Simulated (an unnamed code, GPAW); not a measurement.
# 1T-CaCl2 bilayer, AA in an electric field, part 2 of 3

How does 1T-CaCl2 bilayer, AA screen a perpendicular field?

GPAW 26.7.0 and the unnamed code; unnamed-code plane waves; layer without images along its normal, relaxation of atoms and in-plane cell, with D3(BJ) dispersion; PAW set soft_1 (the session's first sound run).

So far. Step 2 (Relaxation): The relaxation lowered the energy of the cell by 0.414 eV.

## (3) Plane waves, PBE

The work function is the vacuum plateau of the electrostatic potential less the Fermi level; a dipole layer lets the two faces have plateaus of their own.

This step: GPAW, PAW setups; slab in vacuum (GPAW 26.7.0).

The cell differs from the one that the last finished run ended in (c 42.989 → 22.590 Å).

run.py

```python
import json
import numpy as np
from ase import Atoms
from gpaw import GPAW, PW

slab = Atoms(
    ['Cl', 'Ca', 'Cl', 'Cl', 'Ca', 'Cl'],
    positions=[
        [2.03744, 1.17632, 7.00000],
        [-0.00000, 0.00000, 8.41545],
        [0.00000, 2.35264, 9.82340],
        [2.03744, 1.17632, 12.76637],
        [-0.00000, 0.00000, 14.17432],
        [0.00000, 2.35264, 15.58977]],
    cell=[[4.07489, 0.0, -0.0], [-2.03744, 3.52895, 0.0], [-0.0, 0.0, 22.5898]],
    pbc=[True, True, False])

slab.calc = GPAW(mode=PW(400), xc='PBE', kpts={'size': (9, 9, 1), 'gamma': True},
                 occupations={'name': 'fermi-dirac', 'width': 0.05}, nbands='160%',
                 convergence={'density': 1e-05}, maxiter=200,
                 poissonsolver={'dipolelayer': 'xy'},
                 symmetry={'tolerance': 1e-3}, txt='slab.txt')
result = {}
energy = slab.get_potential_energy()
fermi = slab.calc.get_fermi_level()
v = slab.calc.get_electrostatic_potential().mean((0, 1)) - fermi
n = slab.calc.get_pseudo_density().mean((0, 1))
L = slab.cell[2, 2]
z = np.arange(len(v)) * L / len(v)
low, high = slab.positions[:, 2].min(), slab.positions[:, 2].max()
below, above = np.interp([low - 4.8, high + 4.8], z, v)
slopes = [np.interp(x, z, np.gradient(v, z)) for x in (low - 4.8, high + 4.8)]
eps = np.array([[slab.calc.get_eigenvalues(k, s) for k in range(len(slab.calc.get_ibz_k_points()))]
                for s in range(slab.calc.get_number_of_spins())]) - fermi
top, bottom = eps[eps < 0].max(), eps[eps > 0].min()
dipole = slab.get_dipole_moment()[2]
print(f'energy {energy:.4f} eV, Fermi level {fermi:.4f} eV, dipole {dipole:.5f} e A')
print(f'potential 4.8 A off the faces, from the Fermi level: lower {below:.4f} eV, upper {above:.4f} eV')
print(f'slope of the potential there: lower {slopes[0]:.5f}, upper {slopes[1]:.5f} eV/A')
print(f'nearest levels on the mesh: {top:.4f} and {bottom:.4f} eV')
print('magnetic moment', round(slab.get_magnetic_moment(), 3))
result.update(energy=energy, fermi=fermi, dipole=dipole, below=below, above=above, slopes=slopes, edges=[top, bottom],
              z=z.tolist(), v=v.tolist(), n=n.tolist(), positions=slab.positions.tolist(),
              forces=slab.get_forces(apply_constraint=False).tolist(), moments=slab.get_magnetic_moments().tolist())
json.dump(result, open('result.json', 'w'))
```

On the command line:

```
OMP_NUM_THREADS=1 OPENBLAS_NUM_THREADS=1 python run.py
```

Log:

```text
energy -25.4733 eV, Fermi level -1.0855 eV, dipole -0.00059 e A
potential 4.8 A off the faces, from the Fermi level: lower 5.4031 eV, upper 5.4113 eV
slope of the potential there: lower -0.00004, upper 0.00004 eV/A
nearest levels on the mesh: -2.6318 and 2.9100 eV
magnetic moment 0.0
```

This step gave:

```yaml
dipole_along_the_normal: -5.90e-4 e·Å
levels_nearest_the_fermi_level_on_the_mesh: -2.632, 2.910 eV from the Fermi level
upper_work_function: 5.411 eV
lower_work_function: 5.403 eV
upper_ionisation_energy: 8.043 eV
```

The electrostatic potential energy of an electron (without an applied field's), less the Fermi level, planar mean oscillates, so the rows of the table below give means over windows of 1 Å about each position, cut where the curve ends. Its maxima inside the range that stand out by 2 % of the span (Å: eV): 7.6: -3.20, 9.1: -3.26, 11.3: 4.89, 13.4: -3.26, 15.0: -3.20. Its minima: 7.0: -10.5, 8.4: -9.80, 9.8: -10.6, 12.8: -10.6, 14.2: -9.80, 15.6: -10.5.

Electrostatic potential energy of an electron (without an applied field's), less the Fermi level, planar mean against z; means over each step:

```tsv
z (Å)	electrostatic potential energy of an electron (without an applied field's), less the Fermi level, planar mean (eV)
0	5.40
1	5.40
2	5.40
3	5.40
4	5.40
5	5.34
6	3.60
7	-6.81
8	-6.16
9	-5.47
10	-5.81
11	4.22
12	1.62
13	-6.97
14	-7.34
15	-5.40
16	-3.09
17	4.95
18	5.39
19	5.41
20	5.41
21	5.41
22	5.41
```

The pseudo valence density, planar mean oscillates, so the rows of the table below give means over windows of 1.08 Å about each position, cut where the curve ends. Its maxima inside the range that stand out by 2 % of the span (Å: e/Å³): 7.3: 0.361, 8.4: 0.679, 9.5: 0.360, 13.1: 0.360, 14.2: 0.679, 15.3: 0.361. Its minima: 7.7: 0.310, 9.0: 0.320, 11.4: 0.0318, 13.6: 0.320, 14.8: 0.310.

Table of pseudo valence density, planar mean by z; means over each step:

```tsv
z (Å)	pseudo valence density, planar mean (e/Å³)
2.70	2.2e-6
3.78	7.6e-5
4.86	0.00277
5.94	0.0885
7.02	0.327
8.10	0.482
9.18	0.372
10.26	0.251
11.34	0.0533
12.42	0.271
13.50	0.392
14.58	0.461
15.66	0.318
16.74	0.0705
17.82	0.00209
18.90	5.8e-5
```

Force by atom:

```tsv
atom	x (eV/Å)	y (eV/Å)	z (eV/Å)	size
Cl1	0.0000	0.0000	-0.0818	0.0818
Ca2	0.0000	0.0000	-0.0480	0.0480
Cl3	0.0000	0.0000	0.0044	0.0044
Cl4	0.0000	0.0000	-0.0044	0.0044
Ca5	0.0000	0.0000	0.0480	0.0480
Cl6	0.0000	0.0000	0.0818	0.0818
```

The layer is gapped, so the Fermi level lies somewhere inside the gap, set by smearing and numerics, and these work functions are no property of the material; the band edges below the vacuum level are. The potential is flat to 3.6e-5 eV/Å where it is read, so the vacuum is wide enough. The geometry is the other program's minimum (found with a dispersion term); here the largest force on a free atom is 0.082 eV/Å.

## (4) In a field

A uniform field along the normal polarises the slab; the atoms stay fixed, so this is the electronic response alone.

run.py: that of step 3 with these lines changed.

```diff
@@ -4,2 +4,3 @@
 from gpaw import GPAW, PW
+from gpaw.external import ConstantElectricField
 
@@ -21,2 +22,3 @@
                  poissonsolver={'dipolelayer': 'xy'},
+                 external=ConstantElectricField(-0.2, [0, 0, 1]),
                  symmetry={'tolerance': 1e-3}, txt='slab.txt')
```

Log:

```text
energy -25.4846 eV, Fermi level -1.3577 eV, dipole -0.11343 e A
potential 4.8 A off the faces, from the Fermi level: lower 4.9665 eV, upper 6.3939 eV
slope of the potential there: lower -0.00003, upper 0.00004 eV/A
nearest levels on the mesh: -2.2616 and 3.0245 eV
magnetic moment 0.0
```

Numbers from this step:

* dipole along the normal: -0.1134 e·Å
* levels nearest the Fermi level on the mesh: -2.262, 3.025 eV from the Fermi level
* potential below the slab, the applied field's own ramp left out: 4.967 eV from the Fermi level
* potential above the slab, the applied field's own ramp left out: 6.394 eV from the Fermi level

The electrostatic potential energy of an electron (without an applied field's), less the Fermi level, planar mean oscillates, so the rows of the table below give means over windows of 1 Å about each position, cut where the curve ends. Its maxima inside the range that stand out by 2 % of the span (Å: eV): 7.6: -3.38, 9.1: -3.24, 11.3: 5.16, 13.4: -2.73, 15.0: -2.47, 22.2: 6.39. Its minima: 7.0: -10.8, 8.4: -9.89, 9.8: -10.5, 12.8: -10.2, 14.2: -9.18, 15.6: -9.68.

Table of electrostatic potential energy of an electron (without an applied field's), less the Fermi level, planar mean by z; means over each step:

z (Å), electrostatic potential energy of an electron (without an applied field's), less the Fermi level, planar mean (eV) and a bar from the least value:
```
        0        5.2 ###########################
        1        5.0 ###########################
        2        5.0 ###########################
        3        5.0 ###########################
        4        5.0 ###########################
        5        4.9 ###########################
        6        3.2 #######################
        7       -7.1 
        8       -6.3 ##
        9       -5.5 ####
       10       -5.7 ###
       11        4.5 ##########################
       12        1.9 ####################
       13       -6.5 #
       14       -6.7 #
       15       -4.7 #####
       16       -2.2 ###########
       17        5.9 #############################
       18        6.4 ##############################
       19        6.4 ##############################
       20        6.4 ##############################
       21        6.4 ##############################
       22        6.3 ##############################
```

Force by atom:

```tsv
atom	x (eV/Å)	y (eV/Å)	z (eV/Å)	size
Cl1	0.000	0.000	-0.020	0.020
Ca2	0.000	0.000	-0.175	0.175
Cl3	0.000	0.000	0.070	0.070
Cl4	0.000	0.000	0.058	0.058
Ca5	0.000	0.000	-0.079	0.079
Cl6	0.000	0.000	0.147	0.147
```

The dipole is now -0.113 e Å, against -5.9e-4 in the run without a field.

## (5) In a field

run.py: that of step 4 with these lines changed.

```diff
@@ -22,3 +22,3 @@
                  poissonsolver={'dipolelayer': 'xy'},
-                 external=ConstantElectricField(-0.2, [0, 0, 1]),
+                 external=ConstantElectricField(-0.1, [0, 0, 1]),
                  symmetry={'tolerance': 1e-3}, txt='slab.txt')
```

Log:

```text
energy -25.4761 eV, Fermi level -1.3614 eV, dipole -0.05671 e A
potential 4.8 A off the faces, from the Fermi level: lower 5.3265 eV, upper 6.0401 eV
slope of the potential there: lower -0.00003, upper 0.00004 eV/A
nearest levels on the mesh: -2.3281 and 3.1287 eV
magnetic moment 0.0
```

Numbers from this step:

```
dipole along the normal                                         : -0.05671 e·Å
levels nearest the Fermi level on the mesh                      : -2.328, 3.129 eV from the Fermi level
potential below the slab, the applied field's own ramp left out : 5.327 eV from the Fermi level
potential above the slab, the applied field's own ramp left out : 6.040 eV from the Fermi level
```

The electrostatic potential energy of an electron (without an applied field's), less the Fermi level, planar mean oscillates, so the rows of the table below give means over windows of 1 Å about each position, cut where the curve ends. Its maxima inside the range that stand out by 2 % of the span (Å: eV): 7.6: -3.15, 9.1: -3.11, 11.3: 5.17, 13.4: -2.86, 15.0: -2.69. Its minima: 7.0: -10.5, 8.4: -9.70, 9.8: -10.4, 12.8: -10.3, 14.2: -9.35, 15.6: -9.96.

The electrostatic potential energy of an electron (without an applied field's), less the Fermi level, planar mean by z; means over each step:

```tsv
z (Å)	electrostatic potential energy of an electron (without an applied field's), less the Fermi level, planar mean (eV)
0	5.46
1	5.33
2	5.33
3	5.33
4	5.32
5	5.26
6	3.54
7	-6.80
8	-6.08
9	-5.33
10	-5.60
11	4.48
12	1.93
13	-6.60
14	-6.90
15	-4.90
16	-2.51
17	5.57
18	6.02
19	6.04
20	6.04
21	6.04
22	6.00
```

Force by atom:

```tsv
atom	x (eV/Å)	y (eV/Å)	z (eV/Å)	size
Cl1	0.000	0.000	-0.051	0.051
Ca2	0.000	0.000	-0.112	0.112
Cl3	0.000	0.000	0.037	0.037
Cl4	0.000	0.000	0.027	0.027
Ca5	0.000	0.000	-0.016	0.016
Cl6	0.000	0.000	0.114	0.114
```

The dipole is now -0.0567 e Å, against -5.9e-4 in the run without a field.

## (6) Field on

run.py: that of step 5 with these lines changed.

```diff
@@ -22,3 +22,3 @@
                  poissonsolver={'dipolelayer': 'xy'},
-                 external=ConstantElectricField(-0.1, [0, 0, 1]),
+                 external=ConstantElectricField(-0.05, [0, 0, 1]),
                  symmetry={'tolerance': 1e-3}, txt='slab.txt')
```

Log:

```text
energy -25.4740 eV, Fermi level -1.3716 eV, dipole -0.02836 e A
potential 4.8 A off the faces, from the Fermi level: lower 5.5150 eV, upper 5.8718 eV
slope of the potential there: lower -0.00003, upper 0.00004 eV/A
nearest levels on the mesh: -2.3384 and 3.1787 eV
magnetic moment 0.0
```

## (7) Field on

run.py: that of step 6 with these lines changed.

```diff
@@ -22,3 +22,3 @@
                  poissonsolver={'dipolelayer': 'xy'},
-                 external=ConstantElectricField(-0.05, [0, 0, 1]),
+                 external=ConstantElectricField(0.05, [0, 0, 1]),
                  symmetry={'tolerance': 1e-3}, txt='slab.txt')
```

Log:

```text
energy -25.4740 eV, Fermi level -1.3717 eV, dipole 0.02836 e A
potential 4.8 A off the faces, from the Fermi level: lower 5.8719 eV, upper 5.5151 eV
slope of the potential there: lower -0.00004, upper 0.00003 eV/A
nearest levels on the mesh: -2.3384 and 3.1788 eV
magnetic moment 0.0
```

## (8) Field on

run.py: that of step 7 with these lines changed.

```diff
@@ -22,3 +22,3 @@
                  poissonsolver={'dipolelayer': 'xy'},
-                 external=ConstantElectricField(0.05, [0, 0, 1]),
+                 external=ConstantElectricField(0.1, [0, 0, 1]),
                  symmetry={'tolerance': 1e-3}, txt='slab.txt')
```

Log:

```text
energy -25.4761 eV, Fermi level -1.3616 eV, dipole 0.05671 e A
potential 4.8 A off the faces, from the Fermi level: lower 6.0404 eV, upper 5.3268 eV
slope of the potential there: lower -0.00004, upper 0.00003 eV/A
nearest levels on the mesh: -2.3279 and 3.1289 eV
magnetic moment 0.0
```

The electrostatic potential energy of an electron (without an applied field's), less the Fermi level, planar mean oscillates, so the rows of the table below give means over windows of 1 Å about each position, cut where the curve ends. Its maxima inside the range that stand out by 2 % of the span (Å: eV): 0.6: 6.04, 7.6: -2.69, 9.1: -2.86, 11.3: 5.17, 13.4: -3.11, 15.0: -3.15. Its minima: 7.0: -9.96, 8.4: -9.35, 9.8: -10.3, 12.8: -10.4, 14.2: -9.70, 15.6: -10.5.

Table of electrostatic potential energy of an electron (without an applied field's), less the Fermi level, planar mean by z; means over each step:

```tsv
z (Å)	electrostatic potential energy of an electron (without an applied field's), less the Fermi level, planar mean (eV)
0	5.91
1	6.04
2	6.04
3	6.04
4	6.04
5	5.97
6	4.21
7	-6.25
8	-5.68
9	-5.05
10	-5.47
11	4.50
12	1.87
13	-6.79
14	-7.23
15	-5.36
16	-3.12
17	4.87
18	5.31
19	5.33
20	5.33
21	5.33
22	5.36
```

The dipole is now 0.0567 e Å, against -5.9e-4 in the run without a field.

## (9) Field on

run.py: that of step 8 with these lines changed.

```diff
@@ -22,3 +22,3 @@
                  poissonsolver={'dipolelayer': 'xy'},
-                 external=ConstantElectricField(0.1, [0, 0, 1]),
+                 external=ConstantElectricField(0.2, [0, 0, 1]),
                  symmetry={'tolerance': 1e-3}, txt='slab.txt')
```

Log:

```text
energy -25.4846 eV, Fermi level -1.3587 eV, dipole 0.11343 e A
potential 4.8 A off the faces, from the Fermi level: lower 6.3948 eV, upper 4.9675 eV
slope of the potential there: lower -0.00004, upper 0.00003 eV/A
nearest levels on the mesh: -2.2606 and 3.0255 eV
magnetic moment 0.0
```

The electrostatic potential energy of an electron (without an applied field's), less the Fermi level, planar mean oscillates, so the rows of the table below give means over windows of 1 Å about each position, cut where the curve ends. Its maxima inside the range that stand out by 2 % of the span (Å: eV): 1.0: 6.39, 7.6: -2.47, 9.1: -2.73, 11.3: 5.16, 13.4: -3.24, 15.0: -3.38. Its minima: 7.0: -9.68, 8.4: -9.17, 9.8: -10.2, 12.8: -10.5, 14.2: -9.88, 15.6: -10.8.

Table of electrostatic potential energy of an electron (without an applied field's), less the Fermi level, planar mean by z; means over each step:

z (Å), electrostatic potential energy of an electron (without an applied field's), less the Fermi level, planar mean (eV) and a bar from the least value:
```
        0        6.1 #############################
        1        6.4 ##############################
        2        6.4 ##############################
        3        6.4 ##############################
        4        6.4 ##############################
        5        6.3 ##############################
        6        4.5 ##########################
        7       -6.0 ###
        8       -5.5 ####
        9       -4.9 #####
       10       -5.4 ####
       11        4.5 ##########################
       12        1.8 ####################
       13       -6.9 #
       14       -7.4 
       15       -5.6 ####
       16       -3.4 #########
       17        4.5 ##########################
       18        5.0 ###########################
       19        5.0 ###########################
       20        5.0 ###########################
       21        5.0 ###########################
       22        5.0 ###########################
```

The dipole is now 0.113 e Å, against -5.9e-4 in the run without a field.

## (10) In a field

run.py: that of step 9 with these lines changed.

```diff
@@ -22,3 +22,3 @@
                  poissonsolver={'dipolelayer': 'xy'},
-                 external=ConstantElectricField(0.2, [0, 0, 1]),
+                 external=ConstantElectricField(0.3, [0, 0, 1]),
                  symmetry={'tolerance': 1e-3}, txt='slab.txt')
```

Log:

```text
energy -25.4988 eV, Fermi level -1.3703 eV, dipole 0.17018 e A
potential 4.8 A off the faces, from the Fermi level: lower 6.7644 eV, upper 4.6229 eV
slope of the potential there: lower -0.00005, upper 0.00003 eV/A
nearest levels on the mesh: -2.1463 and 2.9284 eV
magnetic moment 0.0
```

(Part 2 of 3 ends here.)

[Logs are printed without paths, hosts, clocks, repeated set-up lines and the standing remarks that a program may print on its own settings, such as how far it seeks lower states.]

[Hosts, paths, dates, database ids (printed as entryN), source tags and the programs' standing remarks are cut or masked in the printed files.]
